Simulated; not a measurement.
# h-BN/fluorographene heterobilayer (74 atoms): taking the cell apart, part 2 of 3

Aim: the interaction energy between the two parts of h-BN/fluorographene heterobilayer (74 atoms) and its distance dependence.

Kohn-Sham DFT, PBE+D4, PAW (set soft_2), plane waves.

So far. Step 2 (Single point at the start): The r.m.s. force at the start is 0.39 eV/Å. Step 3 (Relaxation): The relaxation converged after 4 steps, 0.322 eV below its start, with a largest force component of 0.013 eV/Å.

**4. Single point at the relaxed geometry**

One more single point at the end of the walk gives the fuller output and checks the residual forces.

Contents of input.yaml:

```yaml
crystal:
  lattice:
    - [9.0175, 0.0, 0.0]
    - [-4.50875, 7.80938, 0.0]
    - [0.0, 0.0, 22.34]
  atoms:
    - { symbol: B, position: [0.25653, 0.89742, 0.35727] }
    - { symbol: "N", position: [0.20525, 0.71793, 0.35718] }
    - { symbol: B, position: [0.33345, 0.66666, 0.35706] }
    - { symbol: "N", position: [0.28215, 0.48716, 0.35695] }
    - { symbol: B, position: [0.56421, 0.97435, 0.35713] }
    - { symbol: "N", position: [0.51293, 0.79486, 0.35712] }
    [... 62 atom lines left out ...]
    - { symbol: F, position: [0.60797, 0.88754, 0.64228] }
    - { symbol: F, position: [0.60793, 0.7208, 0.49754] }
    - { symbol: C, position: [0.60806, 0.38752, 0.58088] }
    - { symbol: C, position: [0.60806, 0.22084, 0.55885] }
    - { symbol: F, position: [0.60808, 0.38755, 0.64226] }
    - { symbol: F, position: [0.60807, 0.22087, 0.49749] }
kpoints:
  mp_grid: { grid: [3, 3, 1] }
hamiltonian:
  xc: pbe
  dispersion: d4
scf:
  occupations: { method: fermi_dirac, width: 0.025 }
output:
  forces: true
  populations: true
  dos:
    method: { smearing: { sigma: 0.1 } }
    de: 0.1
    projected:
      site_lists:
        B: [B]
        C: [C]
        F: [F]
        "N": ["N"]
        layer_1: [0, 1, 2, 3, 4, 5, 6, 7, 8, 9, 10, 11, 12, 13, 14, 15, 16, 17, 18, 19, 20, 21, 22, 23, 24, 25]
        layer_2: [26, 27, 28, 29, 30, 31, 32, 33, 34, 35, 36, 37, 38, 39, 40, 41, 42, 43, 44, 45, 46, 47, 48, 49, 50, 51, 52, 53, 54, 55, 56, 57, 58, 59, 60, 61, 62, 63, 64, 65, 66, 67, 68, 69, 70, 71, 72, 73]
  eigenvalues: true
  write_density: true
  write_potential: true
  volumetric_format: npy
```

Command:

```console
dft run input.yaml --threads 8 --pin off --max-ram 15872MiB --backend cpu --events-out ev --progress --plain --runs-dir out
```

Numbers of over 12 decimals in the logs are rounded to 6 here.

The log of the run:

```text
[...]
Crystal: 74 atoms, lattice volume = 1573.207 Å³
Basis set: ecut = 420 eV, 30675 PW (Γ), exchange–correlation on 128×128×300 points (8 copies of the dense FFT grid, shifted against one another)
Bands: 258, of which v1, the nominal top of the filled ones, is band 184 counted from 1 (183 counted from 0)
Symmetry: 1 space group operations
[...]
k-points: 5 of 9 (time reversal used)
[...]
SCF iter   1: F=—  HF=-32454.891701 eV  |F-HF|=—  |Δ(HF+E_count)|=         —  Δρ=4.94e-3  dr2=4.43e-1  ethr=1.77e-3  ⟨swp⟩=8.4  Hψ=5885  notcnv=0  defer=267
[...]
SCF iter   9: F=-32454.754473 eV  HF=-32454.754473 eV  |F-HF|=2.87e-8  |Δ(HF+E_count)|=   5.02e-7  Δρ=1.61e-6  dr2=2.46e-8  ethr=2.72e-11  ⟨swp⟩=23.0  Hψ=12589  notcnv=0
SCF 1 converged in 9 iterations: F = -32454.754473 eV  dr2 = 2.46e-8
[...]
WARN: The output density's exchange-correlation potential varies sharply where the density is thin. Do not read a vacuum level from v_tot or v_xc, or from such a field of the output density. On a cell that repeats whose density bears no net charge and no dipole along the vacuum's axis use v_es (v_loc + v_h of the components); [...]
SCF converged after 9 iterations
Free energy (F): -32454.754473 eV
[...]
Internal energy: -32454.754473 eV  (E = F + TS)
E sigma→0 (E₀):  -32454.754473 eV
Fermi energy:    -0.311364 eV
[...]
--- Forces (eV/Å), atoms counted from 1 ---
  atom   1  B     -0.00396289    -0.00310503    -0.00112518
  atom   2  N     -0.00334172     0.00095529    -0.00444354
  atom   3  B      0.00011595    -0.00118332     0.00261845
  atom   4  N      0.00363865    -0.00184162    -0.00383222
  atom   5  B      0.00184390     0.00062310     0.00452759
  atom   6  N     -0.00000866     0.00091695    -0.00431058
  atom   7  B     -0.00004523    -0.00160765     0.00181603
  atom   8  N     -0.00031940    -0.00009034    -0.00198876
  atom   9  B     -0.00203711     0.00217719     0.00492398
  atom  10  N      0.00243796    -0.00204881    -0.00238857
  atom  11  B      0.00233730     0.00006826     0.00346634
  atom  12  N     -0.00234485     0.00044893    -0.00143388
  atom  13  B     -0.00158614     0.00282266     0.00301072
  atom  14  N      0.00145934     0.00476426    -0.00336091
[...]
atom  73  F      0.00249458    -0.00136970     0.00272049
  atom  74  F      0.00324590     0.00235202    -0.01291035
  max |Σ_I F_I| component: 1.34e-4 eV/Å
--- Band table (eV; the first three rows and the last of 5) ---
[...]
--- Löwdin populations: 74 sites ---
  site symbol       q [e]
     0      B      2.5849
     1      N      5.3483
     2      B      2.5848
[...]
73      F      7.2119
  spilling = 0.007342 (of n_electrons = 368.000000)
```

The job ended after 78 s (8 threads of Arm Neoverse V1, shared host; peak memory 8 GiB).

The program notes that the exchange-correlation potential is rough where the density is thin.

Numbers from this run:

- free energy: -32454.7545 eV
- free energy per atom: -438.5778 eV/atom
- SCF cycles: 9
- r.m.s. force component: 0.00398 eV/Å
- longest force: 0.01617 eV/Å
- Fermi energy: -0.3114 eV
- gap (highest filled to lowest empty level): 1.295 eV
- potential in mid-vacuum, over the Fermi level: 5.135 eV
- potential 4.5 Å over the upper face: 5.127 eV
- potential 4.5 Å under the lower face: 5.144 eV
- spilling of the projection: 0.007342

Löwdin charges by element (they lack the spilled electrons, 0.037 e an atom on average):

```tsv
element	coordination	atoms	mean charge (e)	spread	least	most
B	all	13	0.415	2.0e-4	0.415	0.416
C	all	24	0.290	9.0e-4	0.289	0.291
F	all	24	-0.214	0.0022	-0.216	-0.212
N	all	13	-0.348	0	-0.348	-0.348
```

By region:

```tsv
region	atoms	mean length of the force (eV/Å)
layer 1	26	0.005
layer 2	48	0.007
```

Density of states as counts of states in windows of 1 eV (from the Fermi level), total and the larger projections:

```tsv
from (eV)	to (eV)	total	layer 2	F p	layer 1	C p	N p	B p
-18	-17	12.4	6.8	0.5	5.4	2.0	0.2	1.1
-17	-16	11.2	5.3	0.5	5.8	1.9	0.3	1.7
-16	-15	15.8	5.7	0.6	10.0	2.1	0.2	3.6
-15	-14	8.1	5.0	0.7	3.0	2.6	0.0	1.2
-14	-13	7.1	7.0	1.3	0.0	3.6	0.0	0.0
-13	-12	4.1	4.1	1.3	0.0	1.8	0.0	0.0
-12	-11	12.5	12.3	6.3	0.0	3.8	0.0	0.0
-11	-10	16.8	16.6	8.8	0.0	6.2	0.0	0.0
-10	-9	32.3	27.2	16.3	4.9	9.8	3.3	0.6
-9	-8	24.9	16.9	8.2	7.8	8.2	5.0	1.6
-8	-7	23.4	18.1	13.4	5.2	4.3	3.4	0.7
-7	-6	44.6	38.5	34.9	5.8	2.4	3.8	1.1
-6	-5	32.2	20.1	17.6	11.7	1.9	7.5	3.3
-5	-4	28.5	14.6	10.4	13.7	3.8	9.0	4.3
-4	-3	20.1	9.9	5.8	10.0	4.0	6.9	2.9
-3	-2	11.1	1.9	0.9	9.1	1.1	6.9	2.2
-2	-1	7.6	0.0	0.0	7.6	0.0	6.5	1.1
-1	0	1.5	0.0	0.0	1.5	0.0	1.5	0.1
0	1	0.3	0.2	0.1	0.0	0.2	0.0	0.0
1	2	2.9	2.8	0.7	0.0	1.8	0.0	0.0
2	3	6.2	5.8	1.1	0.0	4.0	0.0	0.0
3	4	7.6	6.9	1.2	0.2	4.9	0.0	0.2
4	5	16.6	6.0	1.0	8.4	4.5	0.9	7.1
```

Between -26 and -18 eV lie 6 more states.

The stored curve holds about 320 of the 368 electrons; the rest, give or take the few that broadening carries across the Fermi level, lie in deeper levels below its range.

The levels nearest the highest filled one (over half full), pooled over k-points and spins:

```tsv
level less the highest filled one (eV)	occupation
-0.455	2
-0.454	2
-0.326	2
-0.326	2
-0.325	2
0	2
1.29	0
1.77	0
1.77	0
1.77	0
2.35	0
2.35	0
```

Planar average of the electrostatic potential energy along the normal, with the Fermi level as zero, after a running mean with a triangular window 4 Å wide at its base:

```tsv
height (Å)	potential energy (eV)
0.0	5.14
0.6	5.14
1.3	5.14
1.9	5.14
2.5	5.14
3.1	5.14
3.9	5.14
4.5	5.14
5.1	5.07
5.7	4.55
6.4	1.33
7.0	-2.58
7.6	-6.12
8.2	-6.74
8.9	-2.97
9.5	-0.14
10.1	0.85
10.7	-1.52
11.5	-6.57
12.1	-9.95
12.7	-11.86
13.3	-10.62
14.0	-6.52
14.6	-2.38
15.2	1.25
15.8	3.40
16.5	4.87
17.1	5.11
17.7	5.12
18.3	5.12
19.1	5.13
19.7	5.13
20.3	5.13
20.9	5.13
21.6	5.13
22.2	5.14
```

Valence density in the ca plane at fractional y = 0.051, with atoms of B and N and C and F within 0.2 Å of it. It is the smooth field of the valence electrons, not physical close to the nuclei.

Values in units of 1e0 e/Å³, 13 rows by 16 columns, each cell a mean:
```
0.0 0.1 0.6 0.1 0.0 0.1 0.3 1.5 5.5 2.8 0.0 0.0 0.0 0.0 0.0 0.0
0.0 0.2 0.5 0.2 0.0 0.5 0.5 1.3 1.9 1.0 0.0 0.0 0.0 0.0 0.0 0.0
0.0 0.2 1.2 0.2 0.2 6.1 1.8 1.1 0.1 0.0 0.0 0.0 0.0 0.0 0.0 0.0
0.0 0.4 2.2 0.3 0.1 3.4 1.2 0.8 0.1 0.0 0.0 0.0 0.0 0.0 0.0 0.0
0.0 0.2 1.2 0.2 0.0 0.1 0.1 0.2 0.1 0.0 0.0 0.0 0.0 0.0 0.0 0.0
0.0 0.2 0.7 0.2 0.0 0.1 0.1 0.2 0.2 0.1 0.0 0.0 0.0 0.0 0.0 0.0
0.0 0.4 2.2 0.4 0.0 0.1 0.3 1.2 3.0 1.5 0.0 0.0 0.0 0.0 0.0 0.0
0.0 0.4 2.3 0.4 0.0 0.1 0.4 1.5 4.7 2.4 0.0 0.0 0.0 0.0 0.0 0.0
0.0 0.1 0.4 0.1 0.1 2.5 1.1 1.2 0.4 0.2 0.0 0.0 0.0 0.0 0.0 0.0
0.0 0.1 0.3 0.1 0.2 6.7 1.9 1.1 0.1 0.0 0.0 0.0 0.0 0.0 0.0 0.0
0.0 0.2 1.1 0.2 0.1 0.8 0.4 0.5 0.1 0.0 0.0 0.0 0.0 0.0 0.0 0.0
0.0 0.2 0.7 0.2 0.0 0.1 0.1 0.1 0.1 0.0 0.0 0.0 0.0 0.0 0.0 0.0
0.0 0.1 0.3 0.1 0.0 0.1 0.2 0.6 0.7 0.4 0.0 0.0 0.0 0.0 0.0 0.0
```
Columns run along c (16.0 Å, from fractional 0.25 to 0.97 of the cell), rows up along a (9.0 Å). Atoms in or near the plane, at fractional coordinates: B at (0.36, 0.87), N at (0.36, 0.44), C at (0.58, 0.94), F at (0.64, 0.94), C at (0.56, 0.77), F at (0.50, 0.77), C at (0.58, 0.44), F at (0.64, 0.44), C at (0.56, 0.27), F at (0.50, 0.27).

Electrostatic potential energy in the ca plane at fractional y = 0.051, with atoms of B and N and C and F within 0.2 Å of it. With pseudopotentials it is smooth inside the atoms' cores, unlike the true potential.

Ten even steps from '0' (-48 eV) to '9' (5 eV), each cell a mean:
```
99999999999999999999988899999999984003201699
99999999999999999999742589999999983002100599
99999999999999999998500279999999886225534899
99999999999999999998610379999866764568889999
99999999999999999999854789999410320158999999
99999999999999999999853699999300210058999999
99999999999999999999720599999733642378999999
99999999999999999999843699999998887788999999
99999999999999999999865799999999988889999999
99999999999999999999865789999999998889999999
99999999999999999999876899999999988888999999
99999999999999999999854799999999987557756999
99999999999999999999600389999999984003201699
99999999999999999999710389999999983002100599
99999999999999999999864799999999886225534899
99999999999999999999998999999866764568889999
99999999999999999999999999999410320158999999
99999999999999999999999999999300210058999999
99999999999999999999988899999733642378999999
99999999999999999999865799999998887788999999
99999999999999999999865789999999988889999999
99999999999999999999877899999999998889999999
99999999999999999999988999999999988888999999
99999999999999999999999999999999987557756999
```
Columns run along c (16.0 Å, from fractional 0.00 to 0.72 of the cell; values clipped at the 3rd and 97th percentile), rows up along a (9.0 Å). Atoms in or near the plane, at fractional coordinates: B at (0.36, 0.87), N at (0.36, 0.44), C at (0.58, 0.94), F at (0.64, 0.94), C at (0.56, 0.77), F at (0.50, 0.77), C at (0.58, 0.44), F at (0.64, 0.44), C at (0.56, 0.27), F at (0.50, 0.27).

The highest filled and lowest empty levels differ by 1.29 eV (on the run's k-points); a semilocal functional tends to put such gaps too low. Mean Löwdin charges: B +0.42, C +0.29, F -0.21, N -0.35 e (they miss 0.73 % of the electrons, so they add up to more than the cell's charge). Charges this small depend on the projection, at times even in sign. The largest share in the top eV of filled states is N p (90 % of the projected weight), and in the lowest eV of empty states C p (65 % of the projected weight). The potential stands 5.78 eV above the highest filled level over the upper face and 5.80 eV under the lower one, a reading of the ionisation potential at this level.

**5. The lower part alone**

The lower part (layer 1) is solved alone, atoms held, in the same cell.

Contents of input.yaml:

```yaml
crystal:
  lattice:
    - [9.0175, 0.0, 0.0]
    - [-4.50875, 7.80938, 0.0]
    - [0.0, 0.0, 22.34]
  atoms:
    - { symbol: B, position: [0.25653, 0.89742, 0.35727] }
    - { symbol: "N", position: [0.20525, 0.71793, 0.35718] }
    - { symbol: B, position: [0.33345, 0.66666, 0.35706] }
    - { symbol: "N", position: [0.28215, 0.48716, 0.35695] }
    - { symbol: B, position: [0.56421, 0.97435, 0.35713] }
    - { symbol: "N", position: [0.51293, 0.79486, 0.35712] }
    [... 14 atom lines left out ...]
    - { symbol: B, position: [0.79497, 0.28203, 0.35692] }
    - { symbol: "N", position: [0.74369, 0.10256, 0.35697] }
    - { symbol: B, position: [0.02574, 0.58973, 0.35696] }
    - { symbol: "N", position: [0.97446, 0.41025, 0.35682] }
    - { symbol: B, position: [0.10267, 0.35896, 0.35686] }
    - { symbol: "N", position: [0.05137, 0.17946, 0.35689] }
kpoints:
  mp_grid: { grid: [3, 3, 1] }
hamiltonian:
  xc: pbe
  dispersion: d4
scf:
  occupations: { method: fermi_dirac, width: 0.025 }
output:
  forces: true
  eigenvalues: true
  write_density: true
  write_potential: true
  volumetric_format: npy
```

The log of the run:

```text
[...]
Crystal: 26 atoms, lattice volume = 1573.207 Å³
Basis set: ecut = 420 eV, 30675 PW (Γ), exchange–correlation on 128×128×300 points (8 copies of the dense FFT grid, shifted against one another)
Bands: 78, of which v1, the nominal top of the filled ones, is band 52 counted from 1 (51 counted from 0)
Symmetry: 1 space group operations
[...]
k-points: 5 of 9 (time reversal used)
[...]
SCF iter   1: F=—  HF=-7054.006919 eV  |F-HF|=—  |Δ(HF+E_count)|=         —  Δρ=1.63e-3  dr2=1.80e-2  ethr=1.77e-3  ⟨swp⟩=15.6  Hψ=3209  notcnv=0  defer=34
[...]
SCF iter   7: F=-7054.019564 eV  HF=-7054.019564 eV  |F-HF|=9.33e-8  |Δ(HF+E_count)|=   1.41e-7  Δρ=6.75e-7  dr2=3.69e-9  ethr=9.62e-11  ⟨swp⟩=27.2  Hψ=4075  notcnv=0
SCF 1 converged in 7 iterations: F = -7054.019564 eV  dr2 = 3.69e-9
[...]
SCF converged after 7 iterations
Free energy (F): -7054.019564 eV
[...]
Internal energy: -7054.019564 eV  (E = F + TS)
E sigma→0 (E₀):  -7054.019564 eV
Fermi energy:    -1.887737 eV
[...]
--- Forces (eV/Å), atoms counted from 1 ---
  atom   1  B     -0.00435152    -0.00275313     0.00213456
  atom   2  N     -0.00702322     0.00110225    -0.01108507
  atom   3  B      0.00016338    -0.00436461     0.00906890
  atom   4  N      0.00216850     0.00155575    -0.00714539
  atom   5  B      0.00007786    -0.00052483     0.01000185
  atom   6  N      0.00027566     0.00068056    -0.01306096
  atom   7  B     -0.00061062    -0.00168293     0.00665676
  atom   8  N      0.00016740     0.00138553    -0.01113131
  atom   9  B      0.00023483    -0.00041182     0.01338764
  atom  10  N      0.00344530     0.00078231    -0.01037334
  atom  11  B      0.00071670    -0.00111078     0.01397748
  atom  12  N     -0.00280192     0.00122809    -0.01109728
  atom  13  B     -0.00497877     0.00348377     0.01021506
  atom  14  N      0.00394828     0.00436190    -0.01117588
[...]
atom  25  B     -0.00407341    -0.00144187     0.00502283
  atom  26  N      0.00227386     0.00041715    -0.00291457
  max |Σ_I F_I| component: 3.35e-5 eV/Å
--- Band table (eV; the first three rows and the last of 5) ---
[...]
```

Elapsed: 16 s, on 8 threads; peak memory 2.9 GiB; 2 min of CPU time.

**6. The upper part alone**

The upper part (layer 2) is solved alone in the same way.

input.yaml, the sections that differ from step 5:

```yaml
crystal:
  lattice:
    - [9.0175, 0.0, 0.0]
    - [-4.50875, 7.80938, 0.0]
    - [0.0, 0.0, 22.34]
  atoms:
    - { symbol: C, position: [0.77473, 0.72087, 0.5809] }
    - { symbol: C, position: [0.77473, 0.5542, 0.55888] }
    - { symbol: F, position: [0.77471, 0.72087, 0.64228] }
    - { symbol: F, position: [0.77488, 0.55434, 0.49752] }
    - { symbol: C, position: [0.9414, 0.05422, 0.58091] }
    - { symbol: C, position: [0.94141, 0.88756, 0.5589] }
    [... 36 atom lines left out ...]
    - { symbol: F, position: [0.60797, 0.88754, 0.64228] }
    - { symbol: F, position: [0.60793, 0.7208, 0.49754] }
    - { symbol: C, position: [0.60806, 0.38752, 0.58088] }
    - { symbol: C, position: [0.60806, 0.22084, 0.55885] }
    - { symbol: F, position: [0.60808, 0.38755, 0.64226] }
    - { symbol: F, position: [0.60807, 0.22087, 0.49749] }
# kpoints, hamiltonian, scf, output: as in step 5
```

The log of the run:

```text
[...]
Crystal: 48 atoms, lattice volume = 1573.207 Å³
Basis set: ecut = 420 eV, 30675 PW (Γ), exchange–correlation on 128×128×300 points (8 copies of the dense FFT grid, shifted against one another)
Bands: 180, of which v1, the nominal top of the filled ones, is band 132 counted from 1 (131 counted from 0)
Symmetry: 1 space group operations
[...]
k-points: 5 of 9 (time reversal used)
[...]
SCF iter   1: F=—  HF=-25400.031306 eV  |F-HF|=—  |Δ(HF+E_count)|=         —  Δρ=4.51e-3  dr2=1.21e-1  ethr=1.77e-3  ⟨swp⟩=8.0  Hψ=3945  notcnv=0  defer=178
[...]
SCF iter   8: F=-25400.011053 eV  HF=-25400.011053 eV  |F-HF|=2.68e-8  |Δ(HF+E_count)|=   1.48e-8  Δρ=1.50e-6  dr2=1.43e-8  ethr=3.79e-11  ⟨swp⟩=25.6  Hψ=9770  notcnv=0
SCF 1 converged in 8 iterations: F = -25400.011053 eV  dr2 = 1.43e-8
[...]
SCF converged after 8 iterations
Free energy (F): -25400.011053 eV
[...]
Internal energy: -25400.011053 eV  (E = F + TS)
E sigma→0 (E₀):  -25400.011053 eV
Fermi energy:    -2.841296 eV
[...]
--- Forces (eV/Å), atoms counted from 1 ---
  atom   1  C     -0.00200128    -0.00079143     0.00594965
  atom   2  C      0.00354289     0.00421242     0.01043761
  atom   3  F      0.00122032     0.00064054     0.00590674
  atom   4  F     -0.00437957    -0.00450851    -0.02005520
  atom   5  C      0.00087310    -0.00421135    -0.00174108
  atom   6  C     -0.00412854    -0.00087099     0.00105072
  atom   7  F      0.00030632     0.00036268     0.01195102
  atom   8  F      0.00025055    -0.00371702    -0.01484991
  atom   9  C     -0.00073591    -0.00010334    -0.00064545
  atom  10  C     -0.00500987     0.00261636     0.00185348
  atom  11  F     -0.00051067     0.00100896     0.01229350
  atom  12  F      0.00525874     0.00011393    -0.01316093
  atom  13  C     -0.00403245     0.00048733     0.00446468
  atom  14  C      0.00029758     0.00391981    -0.00424413
[...]
atom  47  F      0.00273364    -0.00099038     0.00460313
  atom  48  F      0.00106287     0.00092841    -0.01697655
  max |Σ_I F_I| component: 1.51e-4 eV/Å
--- Band table (eV; the first three rows and the last of 5) ---
[...]
```

Run time: 40 s. Hardware: 8 threads; peak memory 5.6 GiB.

The whole (-32454.754 eV) less the lower (-7054.020 eV) and the upper part (-25400.011 eV) leaves -0.724 eV.

(Part 2 of 3 ends here.)

[Logs are printed without paths, hosts, clocks, repeated set-up lines and the standing remarks that a program may print on its own settings, such as how far it seeks lower states.]

[Hosts, paths, dates, database ids (printed as entryN), source tags and the programs' standing remarks are cut or masked in the printed files.]
